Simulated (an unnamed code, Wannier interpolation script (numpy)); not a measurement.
## 1T PtTe2 monolayer: topological class of the filled bands

Do the filled bands of 1T PtTe2 monolayer carry a topological index?

Program: the unnamed code. Level of theory: PBE, plane waves, spinors with spin–orbit coupling. Results are calculated unless marked as measured.

Report form: the programs' logs are mostly left out.

### 1. Starting point

The cell holds 3 atoms: 1 Pt and 2 Te. Cell: a = 3.759 Å, b = 3.759 Å, c = 16.160 Å, α = 90.0°, β = 90.0°, γ = 120.0°. own sheet built from covalent radii, 13 A of vacuum; start for a relaxation. Vacuum lies along c.

As a file:

```cif
data_structure
_symmetry_space_group_name_H-M 'P 1'
_symmetry_Int_Tables_number 1
_cell_length_a 3.7593
_cell_length_b 3.7593
_cell_length_c 16.1600
_cell_angle_alpha 90.000
_cell_angle_beta 90.000
_cell_angle_gamma 120.000
_cell_volume 197.78
loop_
_atom_site_label
_atom_site_type_symbol
_atom_site_fract_x
_atom_site_fract_y
_atom_site_fract_z
_atom_site_occupancy
Pt1 Pt 0.00000 0.00000 0.50000 1
Te2 Te 0.33333 0.66667 0.59783 1
Te3 Te 0.66667 0.33333 0.40217 1
```

 

### 2. Coarse relaxation

The built sheet is only a guess, so atoms and in-plane cell are relaxed first, cheaply: no spin–orbit coupling and a coarse mesh. The height of the cell is held.

Input file input.yaml:

```yaml
crystal:
  lattice:
    - [3.75928, 0.0, 0.0]
    - [-1.87964, 3.255632, 0.0]
    - [0.0, 0.0, 16.16]
  atoms:
    - { symbol: Pt, position: [0.0, 0.0, 0.5] }
    - { symbol: Te, position: [0.33333333, 0.66666667, 0.59783434] }
    - { symbol: Te, position: [0.66666667, 0.33333333, 0.40216566] }
kpoints:
  mp_grid: { grid: [5, 5, 1] }
scf:
  occupations: { method: fermi_dirac, width: 0.05 }
  max_iter: 100
  lower_state_search: "off"
hamiltonian:
  xc: pbe
  pseudopotentials: { kind: paw, paw: { folder: soft_1 } }
relax:
  adjacent_minimum: "off"
  f_tol: 0.05
  max_steps: 40
  cell: { fix: [c, alpha, beta] }
```

Command:

```bash
dft run input.yaml --threads 4 --pin off --max-ram 10240MiB --backend cpu --events-out ev --progress --plain --runs-dir out
```

Run time: 7.5 s. Hardware: 4 threads of Arm Neoverse V1, shared host; peak memory 0.47 GiB.

The steps of the relaxation:

```tsv
step	energy less that of the first step (eV)	largest force component (eV/Å)	pressure (GPa)	volume (Å³)
1	0.0000	0.2548	1.60	197.78
2	-0.3051	0.0356	0.75	217.56
3	-0.3285	0.1084	-0.57	232.51
4	-0.3383	0.1381	0.19	227.62
5	-0.3399	0.0423	-0.03	226.70
6*	-0.3424	0.0434	-0.03	226.70
```

Relaxation steps marked * repeat the geometry before them on a plane-wave basis chosen anew for their cell, so energy and pressure can jump there.

Forces are held to the 12 operations that the run works with; a distortion that breaks them can't arise in this run.

```tsv
cell as run	before	after	change
a (Å)	3.759	4.025	+7.1 %
b (Å)	3.759	4.025	+7.1 %
```

The atoms that moved most (Å, along periodic axes as changes of fractional coordinates times the final cell, across vacuum about the mean position):

```tsv
atom	dx	dy	dz	length
Te3	0.000	0.000	0.187	0.187
Te2	0.000	0.000	-0.187	0.187
```

Final coordinates:

```xyz
3
Lattice="4.0247 0.0000 0.0000 -2.0124 3.4855 0.0000 0.0000 0.0000 16.1600" Properties=species:S:1:pos:R:3
Pt    0.0000    0.0000    8.0800
Te    0.0000    2.3237    9.4738
Te    2.0124    1.1618    6.6862
```

### 3. Relaxation

A finer mesh and a tighter force limit carry the relaxation on; a new start also renews the basis for the changed cell.

input.yaml, the sections that differ from step 2:

```yaml
crystal:
  lattice:
    - [4.0247258603, 0.0, 0.0]
    - [-2.0123629302, 3.4855148383, 0.0]
    - [0.0, 0.0, 16.16]
  atoms:
    - { symbol: Pt, position: [0.0, 0.0, 0.5] }
    - { symbol: Te, position: [0.3333333333, 0.6666666667, 0.5862516748] }
    - { symbol: Te, position: [0.6666666667, 0.3333333333, 0.4137483252] }
kpoints:
  mp_grid: { grid: [7, 7, 1] }
relax:
  adjacent_minimum: "off"
  f_tol: 0.01
  max_steps: 60
  cell: { fix: [c, alpha, beta] }
# scf, hamiltonian: as in step 2
```

The job ended after 3.8 s (4 threads; peak memory 0.48 GiB).

Little changed from the start: no atom moved by 0.005 Å and no cell edge by 0.1 %.

The relaxations use PAW potentials, the runs below norm-conserving ones.

### 4. Self-consistent run, the unnamed code

Spin–orbit coupling can change the order of the bands, so the run uses two-component states.

Input file input.yaml:

```yaml
crystal:
  lattice:
    - [4.0237538138, 0.0, 0.0]
    - [-2.0118769069, 3.4846730213, 0.0]
    - [0.0, 0.0, 16.16]
  atoms:
    - { symbol: Pt, position: [0.0, 0.0, 0.5] }
    - { symbol: Te, position: [0.3333333333, 0.6666666667, 0.585971427] }
    - { symbol: Te, position: [0.6666666667, 0.3333333333, 0.414028573] }
kpoints:
  mp_grid: { grid: [6, 6, 1] }
  band_path:
    path:
      - [0.0, 0.0, 0.0]
      - [0.5, 0.0, 0.0]
      - [0.3333333333, 0.3333333333, 0.0]
      - [0.0, 0.0, 0.0]
    npoints: 15
scf:
  occupations: { method: fermi_dirac, width: 0.05 }
  n_extra_bands: 8
  max_iter: 120
  lower_state_search: "off"
hamiltonian:
  xc: pbe
  pseudopotentials: { kind: nc_fr }
magnetization:
  noncollinear: true
  spin_orbit: true
basis:
  ecutwfc: 910.0
output:
  write_bands: true
  eigenvalues: true
checkpoint:
  write: ck
```

The job ended after 96 s (4 threads; peak memory 3 GiB; 6.3 min of CPU time).

Read from the output:

```yaml
fermi_energy: 1.793 eV
gap_the_smaller_of_mesh_and_path: 0.384 eV
```

The run, held to time reversal, converged; its Fermi energy lies at 1.79 eV on this program's zero.

The cutoff lies under the one recommended for these potentials, to save time; total energies need not be converged at it.

### 5. Topological invariants

The run restarts from the converged density, follows the filled states over planes of the zone, and reads parities where the symmetry of the state allows it.

input.yaml, the sections that differ from step 4:

```yaml
kpoints:
  mp_grid: { grid: [6, 6, 1] }
checkpoint:
  read: ck
output:
  topological_invariants: true
# crystal, scf, hamiltonian, magnetization, basis: as in step 4
```

Elapsed: 73 s, on 4 threads; peak memory 2.2 GiB; 4.5 min of CPU time.

Planes of the zone:

```tsv
normal	place	result
b3	centre	ν = 0
```

Odd-parity filled bands at the time-reversal-invariant points:

```tsv
k	odd bands
(0.0, 0.0, 0.0)	24
(0.0, 0.5, 0.0)	24
(0.5, 0.0, 0.0)	24
(0.5, 0.5, 0.0)	24
```

The Z₂ index is 0: no edge states are protected by time reversal.

### 6. Summary of results

| Quantity | Value |
| --- | --- |
| direct gap between filled and empty bands | open |
| Z₂ index of the sheet | 0 |

What this shows: The Z₂ index is 0: no edge states are protected by time reversal.

[Logs and program files are shortened in this print: banners, set-up blocks, solver, clock and traceback lines can be left out without a mark of their own.]

[Logs are printed without paths, hosts, clocks, repeated set-up lines and the standing remarks that a program may print on its own settings, such as how far it seeks lower states.]

[Hosts, paths, dates, database ids (printed as entryN), source tags and the programs' standing remarks are cut or masked in the printed files.]

[Where a cell is said to come from a database of computed structures, the database is the Materials Project.]

[Lattice constants of own cells that a recipe calls measured were typed without a cited source.]
